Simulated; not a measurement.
## Li2MgBeP2: complex band structure

Aim: relax a made-up compound, Li2MgBeP2, and see how good a tunnel barrier it would be. It is built by putting Mg for part of the Be in the LiBeP structure of space group P4/nmm, with the volume rescaled by atomic radii. The parent structure comes from the Materials Project.

Method: LDA DFT, plane waves, PAW files, in the first sound run; inputs show where later runs differ.

The structure was built from a prototype and need not be the compound's stable phase.

## Step 1: The structure

The structure is tetragonal, space group P-4m2 (No. 115). Conventional cell: a = 3.752 Å, b = 3.752 Å, c = 6.235 Å, α = 90.00°, β = 90.00°, γ = 90.00°. Nearest to Li lie 5 P at 2.68 to 2.78 Å and 2 Mg at 2.89 Å and 2 Be at 2.89 Å. Nearest to Mg lie 4 P at 2.31 Å and 4 Be at 2.65 Å and 4 Li at 2.89 Å. Nearest to Be lie 4 P at 2.31 Å and 4 Mg at 2.65 Å and 4 Li at 2.89 Å. P has 2 Mg at 2.31 Å and 2 Be at 2.31 Å and 5 Li at 2.68 to 2.78 Å nearest. It derives from LiBeP. Mg for part of the Be in the LiBeP structure of space group P4/nmm. Farther neighbours are not listed.

## Step 2: Cell and atoms at rest

The substituted atoms don't fit the parent's cell, so cell and atoms relax together. A small smearing keeps the run stable in case the gap closes on the way.

File input.yaml:

```yaml
crystal:
  lattice:
    - [3.7523799169, 0.0, 0.0]
    - [0.0, 3.7523799169, 0.0]
    - [0.0, 0.0, 6.2346640239]
  atoms:
    - { symbol: Li, position: [0.5, 0.0, 0.35251479] }
    - { symbol: Li, position: [0.0, 0.5, 0.64748521] }
    - { symbol: Mg, position: [0.5, 0.5, 0.0] }
    - { symbol: Be, position: [0.0, 0.0, 0.0] }
    - { symbol: P, position: [0.5, 0.0, 0.78249339] }
    - { symbol: P, position: [0.0, 0.5, 0.21750661] }
kpoints:
  mp_grid: { grid: [6, 6, 4] }
scf:
  occupations: { method: gaussian, width: 0.03 }
hamiltonian:
  xc: lda
output:
  forces: true
  stress: true
relax:
  f_tol: 0.02
  max_steps: 60
  cell: {}
```

On the command line:

```
$ dft run input.yaml --threads 2 --pin off --max-ram 4096MiB --backend cpu --events-out ev --progress --plain --runs-dir out
```

Numbers of over 12 decimals in the logs are rounded to 6 here.

The log of the run:

```text
Engine: dft, aarch64-unknown-linux-gnu
Pseudopotentials: kind: paw
Pseudopotential: Li, paw, valence charge 3, recommended cutoff 420 eV (normal), Li.paw
Pseudopotential: Mg, paw, valence charge 10, recommended cutoff 420 eV (normal), Mg.paw
Pseudopotential: Be, paw, valence charge 2, recommended cutoff 420 eV (normal), Be.paw
Pseudopotential: P, paw, valence charge 5, recommended cutoff 420 eV (normal), P.paw
Functional definition: SPW92
  exchange = slater_x
  correlation = pw_c
Crystal: 6 atoms, lattice volume = 87.786 Å³
Basis set: ecut = 420 eV, 1717 PW (Γ)
Bands: 20, of which v1, the nominal top of the filled ones, is band 14 counted from 1 (13 counted from 0)
Symmetry: 8 space group operations
Space group: P-4m2 (ITA 115), of the structure as read, at distance tolerance 4.4e-5 Å
k-points: 30 of 144 (time reversal used)
Non-local potential: Li, projectors of the file, l = 0: 3, l = 1: 2, l = 2: 1
Non-local potential: Mg, projectors of the file, l = 0: 3, l = 1: 2, l = 2: 1
Non-local potential: Be, projectors of the file, l = 0: 2, l = 1: 2, l = 2: 1
Non-local potential: P, projectors of the file, l = 0: 2, l = 1: 2, l = 2: 2
PAW form: soft (Blöchl's): semilocal exchange-correlation on the pseudo side does not see the compensation charge
PAW frozen core: Mg, regenerated for the run's functional, and the local potential with it (the file was generated under x = pbe(κ = 0.804, μ = 0.219515), c = pbe(β = 0.066725))
PAW frozen core: Be, regenerated for the run's functional, and the local potential with it (the file was generated under x = pbe(κ = 0.804, μ = 0.219515), c = pbe(β = 0.066725))
PAW frozen core: P, regenerated for the run's functional, and the local potential with it (the file was generated under x = pbe(κ = 0.804, μ = 0.219515), c = pbe(β = 0.066725))
PAW one-centre angular grid: Li, 110 points (default); XC on 64 Gauss nodes
PAW one-centre angular grid: Mg, 110 points (default); XC on 64 Gauss nodes
PAW one-centre angular grid: Be, 110 points (default); XC on 64 Gauss nodes
PAW one-centre angular grid: P, 110 points (default); XC on 64 Gauss nodes
Initial density: superposition of atomic densities (neutral atoms: chi_scale 0, normalization atom), corrected by the library's trained network
Initial wavefunctions: pseudopotential atomic-orbital guess
Functional: x = slater, c = lda
SCF iter   1: F=—  HF=-3848.125171 eV  |F-HF|=—  |Δ(HF+E_count)|=         —  Δρ=5.62e-3  dr2=1.34e-2  ethr=1.77e-3  ⟨swp⟩=7.3  Hψ=3755  notcnv=0
preconditioner: auto → none  [insulator: Δε(μ)=1.044 eV  Ē_g=8.697 eV  σ=0.030 eV  W_gap=1.00  n_scr=16 (ndim 8)  ℏωp=15.9 eV  f_vac=0.000  D(μ)=0.00/eV (n_scr^D=0)  ε∞_Penn≈4.3]
SCF iter   2: F=—  HF=-3848.112597 eV  |F-HF|=—  |Δ(HF+E_count)|=   1.26e-2  Δρ=2.34e-3  dr2=7.54e-3  ethr=4.79e-5  ⟨swp⟩=2.4  Hψ=1429  notcnv=0  defer=46
SCF iter   3: F=—  HF=-3848.111226 eV  |F-HF|=—  |Δ(HF+E_count)|=   1.37e-3  Δρ=1.33e-3  dr2=7.30e-3  ethr=2.69e-5  ⟨swp⟩=2.1  Hψ=1082  notcnv=0  defer=46
SCF iter   4: F=—  HF=-3848.109416 eV  |F-HF|=—  |Δ(HF+E_count)|=   1.81e-3  Δρ=2.74e-4  dr2=6.63e-5  ethr=2.61e-5  ⟨swp⟩=2.0  Hψ=823  notcnv=0  defer=46
SCF iter   5: F=—  HF=-3848.109404 eV  |F-HF|=—  |Δ(HF+E_count)|=   1.20e-5  Δρ=7.04e-5  dr2=5.56e-6  ethr=2.37e-7  ⟨swp⟩=2.5  Hψ=874  notcnv=0  defer=46
SCF iter   6: F=—  HF=-3848.109403 eV  |F-HF|=—  |Δ(HF+E_count)|=   8.75e-7  Δρ=2.03e-5  dr2=6.31e-7  ethr=1.98e-8  ⟨swp⟩=2.0  Hψ=727  notcnv=0  defer=46
SCF iter   7: F=-3848.109403 eV  HF=-3848.109403 eV  |F-HF|=2.42e-8  |Δ(HF+E_count)|=   9.31e-8  Δρ=3.02e-6  dr2=3.01e-8  ethr=3.57e-10  ⟨swp⟩=5.0  Hψ=1928  notcnv=0
SCF 1 converged in 7 iterations: F = -3848.109403 eV  dr2 = 3.01e-8
  greatest PAW one-centre occupation: 1.001 electrons in one spin orbital (limit 2), on the Mg atom at site 2 (counted from 0), in its partial waves of l = 1
relax step   1: F+E_penalty+E_count = -3848.10940284 eV  Δ(F+E_penalty+E_count) = +0.000e0 eV  max|allowed force component| = 1.432e0 eV/Å  Δτ_max = 0.0000 Å  P = +4.688 GPa  Ω = 87.786 Å³  (7 SCF iters, dr2 threshold 1.00e-7 eV, accepted)
Crystal: 6 atoms, lattice volume = 87.151 Å³
Basis set: ecut = 420 eV, 1693 PW (Γ)
Initial density: handed on by an earlier stage of this run
Initial wavefunctions: those handed on with the density
iter 1 solved again at ethr=8.04e-4 eV; its pass at ethr=3.10e-3 eV (dr2=2.25e-1 eV) is discarded
SCF iter   1: F=—  HF=-3848.344544 eV  |F-HF|=—  |Δ(HF+E_count)|=         —  Δρ=7.06e-3  dr2=2.26e-1  ethr=8.04e-4  ⟨swp⟩=1.2  Hψ=4016  notcnv=0
preconditioner: auto → none  [insulator: Δε(μ)=1.183 eV  Ē_g=8.613 eV  σ=0.030 eV  W_gap=1.00  n_scr=16 (ndim 8)  ℏωp=15.9 eV  f_vac=0.000  D(μ)=0.00/eV (n_scr^D=0)  ε∞_Penn≈4.4]
SCF iter   2: F=—  HF=-3848.335497 eV  |F-HF|=—  |Δ(HF+E_count)|=   9.05e-3  Δρ=5.93e-3  dr2=1.87e-1  ethr=8.04e-4  ⟨swp⟩=3.5  Hψ=1146  notcnv=0  defer=2
SCF iter   3: F=—  HF=-3848.291788 eV  |F-HF|=—  |Δ(HF+E_count)|=   4.37e-2  Δρ=1.35e-3  dr2=1.24e-3  ethr=6.67e-4  ⟨swp⟩=2.6  Hψ=993  notcnv=0  defer=34
SCF iter   4: F=—  HF=-3848.291573 eV  |F-HF|=—  |Δ(HF+E_count)|=   2.15e-4  Δρ=2.50e-4  dr2=6.37e-5  ethr=4.44e-6  ⟨swp⟩=2.2  Hψ=943  notcnv=0  defer=40
SCF iter   5: F=—  HF=-3848.291561 eV  |F-HF|=—  |Δ(HF+E_count)|=   1.25e-5  Δρ=8.28e-5  dr2=3.27e-6  ethr=2.28e-7  ⟨swp⟩=2.0  Hψ=782  notcnv=0  defer=40
SCF iter   6: F=-3848.291560 eV  HF=-3848.291561 eV  |F-HF|=1.37e-7  |Δ(HF+E_count)|=   1.05e-8  Δρ=9.87e-6  dr2=1.81e-7  ethr=2.14e-9  ⟨swp⟩=5.0  Hψ=1952  notcnv=0
SCF 2 converged in 6 iterations: F = -3848.291560 eV  dr2 = 1.81e-7
relax step   2: F+E_penalty+E_count = -3848.29156043 eV  Δ(F+E_penalty+E_count) = -1.822e-1 eV  max|allowed force component| = 2.374e-1 eV/Å  Δτ_max = 0.1041 Å  P = +2.500 GPa  Ω = 87.151 Å³  energy of the carried Pulay correction = +9.899e-5 eV  (6 SCF iters, dr2 threshold 6.00e-7 eV, accepted)
Crystal: 6 atoms, lattice volume = 89.724 Å³
Basis set: ecut = 420 eV, 1757 PW (Γ)
iter 1 solved again at ethr=3.91e-5 eV; its pass at ethr=3.10e-3 eV (dr2=1.10e-2 eV) is discarded
SCF iter   1: F=—  HF=-3848.317542 eV  |F-HF|=—  |Δ(HF+E_count)|=         —  Δρ=2.18e-3  dr2=1.10e-2  ethr=3.91e-5  ⟨swp⟩=2.0  Hψ=3860  notcnv=0
preconditioner: auto → none  [insulator: Δε(μ)=1.104 eV  Ē_g=8.494 eV  σ=0.030 eV  W_gap=1.00  n_scr=16 (ndim 8)  ℏωp=15.7 eV  f_vac=0.000  D(μ)=0.00/eV (n_scr^D=0)  ε∞_Penn≈4.4]
SCF iter   2: F=—  HF=-3848.315690 eV  |F-HF|=—  |Δ(HF+E_count)|=   1.85e-3  Δρ=1.26e-3  dr2=5.62e-3  ethr=3.91e-5  ⟨swp⟩=2.4  Hψ=973  notcnv=0
SCF iter   3: F=—  HF=-3848.314466 eV  |F-HF|=—  |Δ(HF+E_count)|=   1.22e-3  Δρ=5.40e-4  dr2=4.31e-4  ethr=2.01e-5  ⟨swp⟩=2.1  Hψ=914  notcnv=0
SCF iter   4: F=—  HF=-3848.314366 eV  |F-HF|=—  |Δ(HF+E_count)|=   9.97e-5  Δρ=1.62e-4  dr2=1.83e-5  ethr=1.54e-6  ⟨swp⟩=2.0  Hψ=719  notcnv=0
SCF iter   5: F=—  HF=-3848.314364 eV  |F-HF|=—  |Δ(HF+E_count)|=   1.88e-6  Δρ=4.38e-5  dr2=7.64e-7  ethr=6.52e-8  ⟨swp⟩=2.2  Hψ=770  notcnv=0
SCF iter   6: F=-3848.314364 eV  HF=-3848.314364 eV  |F-HF|=4.78e-9  |Δ(HF+E_count)|=   2.42e-7  Δρ=6.36e-6  dr2=1.83e-8  ethr=2.14e-9  ⟨swp⟩=4.3  Hψ=1808  notcnv=0
SCF 3 converged in 6 iterations: F = -3848.314364 eV  dr2 = 1.83e-8
relax step   3: F+E_penalty+E_count = -3848.31436421 eV  Δ(F+E_penalty+E_count) = -2.280e-2 eV  max|allowed force component| = 8.826e-2 eV/Å  Δτ_max = 0.0610 Å  P = +0.194 GPa  Ω = 89.724 Å³  energy of the carried Pulay correction = -2.975e-4 eV  (6 SCF iters, dr2 threshold 6.00e-7 eV, accepted)
[...]
relax step   4: F+E_penalty+E_count = -3848.31757516 eV  Δ(F+E_penalty+E_count) = -3.211e-3 eV  max|allowed force component| = 1.614e-2 eV/Å  Δτ_max = 0.0355 Å  P = -0.148 GPa  Ω = 90.306 Å³  energy of the carried Pulay correction = -3.855e-4 eV  (5 SCF iters, dr2 threshold 6.00e-7 eV, accepted)
[...]
relax step   5: F+E_penalty+E_count = -3848.31792653 eV  Δ(F+E_penalty+E_count) = -3.514e-4 eV  max|allowed force component| = 5.833e-4 eV/Å  Δτ_max = 0.0066 Å  P = -0.003 GPa  Ω = 89.985 Å³  energy of the carried Pulay correction = -3.370e-4 eV  (5 SCF iters, dr2 threshold 5.68e-8 eV, accepted)
Initial wavefunctions: pseudopotential atomic-orbital guess (no wavefunctions were taken with the density)
iter 1 solved again at ethr=4.33e-6 eV; its pass at ethr=3.10e-3 eV (dr2=1.21e-3 eV) is discarded
SCF iter   1: F=—  HF=-3848.318337 eV  |F-HF|=—  |Δ(HF+E_count)|=         —  Δρ=6.78e-5  dr2=1.60e-7  ethr=4.33e-6  ⟨swp⟩=2.7  Hψ=4873  notcnv=0
eigensolver tolerance schedule: the retry pair's looser diagonalisation over-reported the residual by 7575.03 of it (diagonalisation noise at an unbounded share of the residual, at the tolerance the schedule requests for it); recorded, not acted on — ethr = c·dr2/N_el stays at c = 1.0e-1
preconditioner: auto → none  [insulator: Δε(μ)=1.149 eV  Ē_g=8.487 eV  σ=0.030 eV  W_gap=1.00  n_scr=16 (ndim 8)  ℏωp=15.7 eV  f_vac=0.000  D(μ)=0.00/eV (n_scr^D=0)  ε∞_Penn≈4.4]
SCF iter   2: F=—  HF=-3848.318344 eV  |F-HF|=—  |Δ(HF+E_count)|=   7.02e-6  Δρ=3.39e-5  dr2=4.37e-8  ethr=5.72e-10  ⟨swp⟩=3.4  Hψ=1278  notcnv=0
SCF iter   3: F=—  HF=-3848.318345 eV  |F-HF|=—  |Δ(HF+E_count)|=   9.15e-7  Δρ=6.82e-6  dr2=2.04e-8  ethr=1.56e-10  ⟨swp⟩=2.2  Hψ=875  notcnv=0
SCF iter   4: F=—  HF=-3848.318345 eV  |F-HF|=—  |Δ(HF+E_count)|=   2.83e-8  Δρ=1.61e-6  dr2=5.48e-9  ethr=7.27e-11  ⟨swp⟩=2.0  Hψ=763  notcnv=0
SCF iter   5: F=—  HF=-3848.318345 eV  |F-HF|=—  |Δ(HF+E_count)|=  3.28e-10  Δρ=4.49e-7  dr2=2.67e-10  ethr=1.96e-11  ⟨swp⟩=2.0  Hψ=726  notcnv=0
SCF iter   6: F=-3848.318345 eV  HF=-3848.318345 eV  |F-HF|=0.00e0  |Δ(HF+E_count)|=  1.01e-10  Δρ=5.98e-8  dr2=1.58e-12  ethr=1.00e-12  ⟨swp⟩=5.1  Hψ=2113  notcnv=0
SCF 6 converged in 6 iterations: F = -3848.318345 eV  dr2 = 1.58e-12
relax step   6: F+E_penalty+E_count = -3848.31834468 eV  Δ(F+E_penalty+E_count) = -4.181e-4 eV  max|allowed force component| = 6.067e-4 eV/Å  Δτ_max = 0.0000 Å  P = +0.004 GPa  Ω = 89.985 Å³  stress off target by 6.96e-3 GPa  SCF on the basis re-selected at this cell (its energy is not comparable with the rows above)  (6 SCF iters)
basis re-selected at this cell: Δ(F+E_penalty+E_count) = -4.181e-4 eV, ΔP = +0.007 GPa vs the last step (what re-selecting the basis moved, of the pressure what is left beyond the Pulay correction that the steps carried, after the strain that the cell walked since its last selection, with what the two solves' SCF thresholds leave and, on support functions, any second-order correction that the steps lacked; it is no m [...]
SCF converged after 6 iterations
Free energy (F): -3848.318345 eV
Harris-Foulkes:  -3848.318345 eV  (|F-HF|=0.00e0)
Internal energy: -3848.318345 eV  (E = F + TS)
E sigma→0 (E₀):  -3848.318345 eV
Fermi energy:    5.927256 eV
--- Per-component energies (eV) ---
  E_band       = -496.524205
  E_kinetic    = 282.883702
  E_local      = -2245.756961  (includes V_loc(G=0)·N_el)
  E_nonlocal   = 105.695834
  E_hartree    = 818.970792
  E_xc         = -193.842287
  E_vxc        = -210.145676  (∫ρ·V_xc dr)
  E_paw        = -1442.291932  (= ΣΔE_a)
  E_vpaw       = -67.142735  (= ΣTr[D̂ρ^β])
  E_aug_tail   = 0.000035  (compensation charges beyond the density's cutoff)
  E_ewald      = -1174.392997
  E_core_change = 0.415469  (= ΣΔE_core)
  E_smearing   = -0.000000  (= −TS)
  E_closure    = -0.000000  (closes the sum)
  Σ components = -3848.318345   (vs F -3848.318345, Δ=0.00e0)
--- Forces (eV/Å), atoms counted from 1 ---
  atom   1  Li     0.00000000     0.00000000    -0.00060671
  atom   2  Li     0.00000000     0.00000000     0.00060671
  atom   3  Mg    -0.00000000    -0.00000000     0.00000000
  atom   4  Be     0.00000000     0.00000000    -0.00000000
  atom   5  P     -0.00000000    -0.00000000     0.00006895
  atom   6  P     -0.00000000     0.00000000    -0.00006895
  max |Σ_I F_I| component: 3.82e-17 eV/Å
--- Stress (GPa, compression-positive) ---
        0.002397       0.000000       0.000000
        0.000000       0.002397      -0.000000
        0.000000      -0.000000       0.006962
  P = ⅓ Tr σ = 0.0039 GPa (0.039 kbar)
--- Relaxed structure (5 steps of the walk, 5 accepted, 1 SCFs on fresh bases) ---
  F+E_penalty+E_count = -3848.31834468 eV   max|allowed force component| = 6.067e-4 eV/Å   (the final SCF, on the basis selected at the relaxed cell)
  cell:  # Å, volume = 89.9850 Å³
    - [3.818138, 0, 6.5126031263681026e-18]
    - [0, 3.818138, 0]
    - [1.0820837258784422e-17, 0, 6.172579]
  atoms:
    - { symbol: Li, position: [0.5, 0, 0.364066] }
    - { symbol: Li, position: [5.326989280691123e-19, 0.5, 0.635934] }
    - { symbol: Mg, position: [0.5, 0.5, 3.8257791764311557e-19] }
    - { symbol: Be, position: [0, 0, 3.8257791764311476e-19] }
    - { symbol: P, position: [0.5, 0, 0.765749] }
    - { symbol: P, position: [-7.722017346107323e-19, 0.5, 0.234251] }
```

Wall time 13 s (2 threads of Arm Neoverse V2, shared host); peak memory 0.33 GiB; 25 s of CPU time.

Step by step:

| step | energy less that of the first step (eV) | largest force component (eV/Å) | pressure (GPa) | volume (Å³) |
| --- | --- | --- | --- | --- |
| 1 | 0.0000 | 1.4319 | 4.69 | 87.79 |
| 2 | -0.1822 | 0.2374 | 2.50 | 87.15 |
| 3 | -0.2050 | 0.0883 | 0.19 | 89.72 |
| 4 | -0.2082 | 0.0161 | -0.15 | 90.31 |
| 5 | -0.2085 | 0.0006 | 0.00 | 89.98 |
| 6* | -0.2089 | 0.0006 | 0.00 | 89.98 |

Relaxation steps marked * repeat the geometry before them on a plane-wave basis chosen anew for their cell, so energy and pressure can jump there.

The run keeps the 8 symmetry operations that it works with, so distortions that break them were not tested.

| conventional cell, symmetrised | before | after | change |
| --- | --- | --- | --- |
| a (Å) | 3.752 | 3.818 | +1.8 % |
| b (Å) | 3.752 | 3.818 | +1.8 % |
| c (Å) | 6.235 | 6.173 | -1.0 % |
| volume (Å³/atom) | 14.63 | 15.00 | +2.5 % |

The atoms that moved most (Å, as changes of fractional coordinates times the final cell):

| atom | dx | dy | dz | length |
| --- | --- | --- | --- | --- |
| P6 | 0.000 | 0.000 | 0.103 | 0.103 |
| P5 | 0.000 | 0.000 | -0.103 | 0.103 |
| Li1 | 0.000 | 0.000 | 0.071 | 0.071 |
| Li2 | 0.000 | 0.000 | -0.071 | 0.071 |

Final coordinates:

```xyz
6
Lattice="3.8181 0.0000 0.0000 0.0000 3.8181 0.0000 0.0000 0.0000 6.1726" Properties=species:S:1:pos:R:3 pbc="T T T"
Li    1.9091    0.0000    2.2472
Li    0.0000    1.9091    3.9254
Mg    1.9091    1.9091    0.0000
Be    0.0000    0.0000    0.0000
P     1.9091    0.0000    4.7266
P     0.0000    1.9091    1.4459
```

Numbers from this step:

```
free energy  : -3848.3183 eV
Fermi energy : 5.927 eV
pressure     : 0.003919 GPa
```

The largest force component on a free atom ends at 6.1e-4 eV/Å.

(Continued in part 2 of 3.)

[Logs are printed without paths, hosts, clocks, repeated set-up lines and the standing remarks that a program may print on its own settings, such as how far it seeks lower states.]

[Hosts, paths, dates, database ids (printed as entryN), source tags and the programs' standing remarks are cut or masked in the printed files.]
